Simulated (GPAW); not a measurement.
# A GW chain in GPAW: GaS (GaSe-type monolayer), part 2 of 2

How does a plane-wave GW calculation on GaS (GaSe-type monolayer) run from the first input to the gap?

GPAW 26.7.0; LDA and many-body steps on it, plane waves. Known limits of the many-body steps: not at the basis limit; no spin-orbit coupling.

So far. Step 4 (Bands along the symmetry lines): The gap is 2.486 eV, +0.001 eV from the run before at this level. Step 5 (Empty states on the mesh, 9×9×1 mesh, 281 bands): On this mesh the gap is 2.494 eV.

### 6. Screening and self-energy, 9×9×1 mesh, 126 bands, screening to 48 eV

G0W0 replaces the xc potential by the self-energy, built once from these orbitals. Only a window of levels is corrected, while the sums run over the empty bands that the input names.

This step: G0W0 on LDA, plane waves, PAW.

Contents of run.py:

```python
import json
import numpy as np
from gpaw.mpi import world
from gpaw.response.g0w0 import G0W0

gw = G0W0('full.gpw',
    filename='gw',
    kpts=[0, 2, 9],
    bands=(7, 11),
    ecut=48,
    nbands=126,
    truncation='2D',
    integrate_gamma='sphere',
    q0_correction=True,
    frequencies={'type': 'nonlinear', 'domega0': 0.15, 'omega2': 15.0},
    eta=0.1,
    nblocksmax=True)
gw.calculate()
res = {mode: {k: v for k, v in r.items() if k != 'sigma_eskwn'}
       for mode, r in gw.all_results.items()}

if world.rank == 0:
    with open('result.json', 'w') as f:
        json.dump(res, f, default=lambda x: x.tolist())
```

The run is started by

```console
$ mpirun -n 16 gpaw python run.py
```

Numbers of over 12 decimals in the logs are rounded to 6 here.

The log of the run:

```text
Using integrator: PointIntegrator
NonLinearFrequencyDescriptor(from 0.000 to 60.475 eV, 152 points)
Nonperiodic BCs:  [False False  True]
Using integrator: PointIntegrator
NonLinearFrequencyDescriptor(from 0.000 to 60.475 eV, 152 points)
Nonperiodic BCs:  [False False  True]
Applying analytical 2D correction to W:
    Evaluating Gamma point contribution to W on a 19x19x1 grid
  ___  _ _ _
 |   || | | |
 | | || | | |
 |__ ||_____|
 |___|

BZ k-points: Symmetries present (total): 12

  [... matrices ...]
81 k-points: 9 x 9 x 1 Monkhorst-Pack grid
12 k-points in the irreducible part of the Brillouin zone
       k-points in crystal coordinates                weights
   0:     0.00000000    0.00000000    0.00000000          1/81
   1:     0.11111111    0.00000000    0.00000000          6/81
   2:     0.22222222   -0.11111111    0.00000000          6/81
   3:     0.22222222    0.00000000    0.00000000          6/81
   4:     0.33333333   -0.11111111    0.00000000         12/81
   5:     0.33333333    0.00000000    0.00000000          6/81
   6:     0.33333333    0.33333333    0.00000000          2/81
   7:     0.44444444   -0.22222222    0.00000000          6/81
   8:     0.44444444   -0.11111111    0.00000000         12/81
   9:     0.44444444    0.00000000    0.00000000          6/81
          ...
  11:     0.44444444    0.44444444    0.00000000          6/81

Distributing spins, k-points and bands (1 x 3 x 4) over 2 processes
Number of blocks: 8

Quasi particle states:
k-points (IBZ indices): [0, 2, 9]
Band range: (7, 11)
  [... matrices ...]
Computational parameters:
Plane wave cut-off: 48 eV
Number of bands: 126
Coulomb cutoff: 2D
Broadening: 0.1 eV

fxc modes: GW
Kernel: RPA
Using full-frequency real axis integration
Summing all q:

Calculating screened Coulomb potential
2D Coulomb truncation
NonLinearFrequencyDescriptor(from 0.000 to 60.475 eV, 152 points)
Removing empty qpoint cache files...

Calculating chi0 body with:
    Ground state adapter containing:
    Number of spins: 1
    Number of kpoints: 81
    Number of irreducible kpoints: 12
    Number of completely occupied states: 9
    Number of partially occupied states: 9
    Occupied states memory: 3.337097 M / cpu

    Linear response parametrization:
    q_c: [0.0, 0.0, 0.0]
    Number of frequency points: 152
    Planewave cutoff: 48.0
    Number of bands: 126
    Number of planewaves: 113
    Broadening (eta): 0.1
    comm.size: 16
    kncomm.size: 2
    blockcomm.size: 8

    Memory estimate of potentially large arrays:
        chi0_wGG: 3.701950 M / cpu
Integrating chi0 body.

Symmetries of q_c:
    Direct symmetries (Uq -> q): 12
    Indirect symmetries (TUq -> q): 12
In total 24 allowed symmetries.

  [... matrices ...]
12 groups of equivalent kpoints. 85.185185% reduction.

Integral kind: spectral function
Integrating chi0 head and wings.

Symmetries of q_c:
    Direct symmetries (Uq -> q): 12
    Indirect symmetries (TUq -> q): 12
In total 24 allowed symmetries.

  [... matrices ...]
12 groups of equivalent kpoints. 85.185185% reduction.

Integral kind: spectral function wings

Calculating chi0 body with:
    Ground state adapter containing:
    Number of spins: 1
    Number of kpoints: 81
    Number of irreducible kpoints: 12
    Number of completely occupied states: 9
    Number of partially occupied states: 9
[... the further q-points ...]

Results:
f:      Occupation numbers
eps:     KS-eigenvalues [eV]
vxc:     KS vxc [eV]
exx:     Exact exchange [eV]
sigma:   Self-energies [eV]
dsigma:  Self-energy derivatives
Z:       Renormalization factors
qp:      QP-energies [eV]

k-point 0 (0): (0.000, 0.000, 0.000)                GW
band       f     eps     vxc     exx   sigma  dsigma       Z      qp
                                                                   GW
   7   1.000  -1.994 -16.375 -18.674   1.922  -0.311   0.763  -2.281
   8   1.000  -1.482 -13.927 -16.030   1.527  -0.311   0.763  -1.922
   9   0.000   1.358 -14.815 -10.133  -2.715  -0.262   0.792   2.917
  10   0.000   2.369 -13.956  -8.952  -3.051  -0.261   0.793   3.917

k-point 1 (2): (0.222, -0.111, 0.000)                GW
band       f     eps     vxc     exx   sigma  dsigma       Z      qp
                                                                   GW
   7   1.000  -2.610 -15.753 -18.247   2.043  -0.322   0.757  -2.951
   8   1.000  -1.348 -14.389 -16.448   1.547  -0.299   0.770  -1.743
   9   0.000   2.598 -15.949 -10.820  -2.910  -0.293   0.773   4.314
  10   0.000   2.806 -12.877  -8.043  -3.097  -0.281   0.781   4.163

k-point 2 (9): (0.444, 0.000, 0.000)                GW
band       f     eps     vxc     exx   sigma  dsigma       Z      qp
                                                                   GW
   7   1.000  -3.212 -15.441 -18.196   2.242  -0.333   0.750  -3.597
   8   1.000  -2.452 -13.722 -15.892   1.656  -0.312   0.762  -2.843
   9   0.000   1.146 -12.270  -8.146  -2.766  -0.263   0.792   2.221
  10   0.000   1.507 -14.226  -9.497  -2.717  -0.270   0.788   3.092
```

It took 81 s on 16 MPI ranks of AMD EPYC 7R43, shared host; peak memory 5.2 GiB.

Numbers from this step:

| Property | Result |
| --- | --- |
| G0W0 gap on the points computed | 3.964 eV |
| least direct G0W0 gap on the computed points | 4.839 eV |
| Z at the valence top | 0.7700 |
| Z at the conduction bottom | 0.7915 |
| starting gap on the mesh | 2.494 eV |
| k of the valence top | 0.2222, -0.1111, 0 |
| k of the conduction bottom | 0.4444, 0, 0 |

The gap on the mesh goes from 2.49 eV to 3.96 eV, a correction of +1.47 eV.

Limits: finite bands, cutoff and mesh; no spin-orbit coupling. v1 is the top filled band, c1 the lowest empty one. The levels before and after the correction (eV, zero at the valence-band top of each column):

|  | conduction bottom | valence top |
| --- | --- | --- |
| Kohn-Sham | 2.49 | 0.00 |
| G0W0 | 3.96 | 0.00 |

|  | level | energy (eV) |
| --- | --- | --- |
| Kohn-Sham | (0.222 -0.111 0) v2 | -1.262 |
| Kohn-Sham | (0.222 -0.111 0) v1 | 0.000 |
| Kohn-Sham | (0.222 -0.111 0) c1 | 3.946 |
| Kohn-Sham | (0.222 -0.111 0) c2 | 4.154 |
| Kohn-Sham | (0.444 0 0) v2 | -1.864 |
| Kohn-Sham | (0.444 0 0) v1 | -1.104 |
| Kohn-Sham | (0.444 0 0) c1 | 2.494 |
| Kohn-Sham | (0.444 0 0) c2 | 2.855 |
| G0W0 | (0.222 -0.111 0) v2 | -1.209 |
| G0W0 | (0.222 -0.111 0) v1 | 0.000 |
| G0W0 | (0.222 -0.111 0) c1 | 6.057 |
| G0W0 | (0.222 -0.111 0) c2 | 5.905 |
| G0W0 | (0.444 0 0) v2 | -1.854 |
| G0W0 | (0.444 0 0) v1 | -1.101 |
| G0W0 | (0.444 0 0) c1 | 3.964 |
| G0W0 | (0.444 0 0) c2 | 4.834 |

### 7. Where the time went

Times are wall times on the hardware named with each run, good to a factor of about two.

| step | time | share | memory (GiB) |
| --- | --- | --- | --- |
| relaxation | 31 s | 17 % | 3.2 |
| ground state | 11 s | 6 % | 2.4 |
| bands along the symmetry lines | 9.1 s | 5 % | 2.8 |
| empty states on the mesh | 55 s | 29 % | 12 |
| screening and self-energy | 81 s | 43 % | 5.2 |

### 8. What came out

| Item | Value |
| --- | --- |
| LDA gap | 2.48 eV, indirect |
| G0W0 gap on the mesh | 3.96 eV |
| GW settings | 9×9×1 mesh, 126 bands, screening to 48 eV, full frequency, Hilbert transform |
| known limits | not at the basis limit; no spin-orbit coupling |

In words: G0W0 moves the gap on the mesh from 2.49 eV to 3.96 eV (+1.47 eV), with Z of 0.77 and 0.79 at the edges. Only 3 of the mesh's irreducible points were corrected, so a valley elsewhere could overtake. Bands and cutoff are finite, so the gap is not at the basis limit. The miss can reach some tenths of an eV and take either sign; the mesh is an error of its own. These stock PAW sets were not made for GW; the filled d or f shell of Ga lies in the frozen core, which bears on start and correction. In the G0W0 run levels were corrected at 3 k points alone, so a gap called «on the mesh» is the least over those, and an edge elsewhere would be missed. The many-body steps are scalar-relativistic: spin-orbit coupling is not in them.

[Paths, hosts, dates, memory and timing lines, banners, echoed tables and standing remarks are left out of the program output.]

[Logs are printed without paths, hosts, clocks, repeated set-up lines and the standing remarks that a program may print on its own settings, such as how far it seeks lower states.]

[Runs of the session that timed out or met a known fault of the program may be left out.]

[Hosts, paths, dates, database ids (printed as entryN), source tags and the programs' standing remarks are cut or masked in the printed files.]
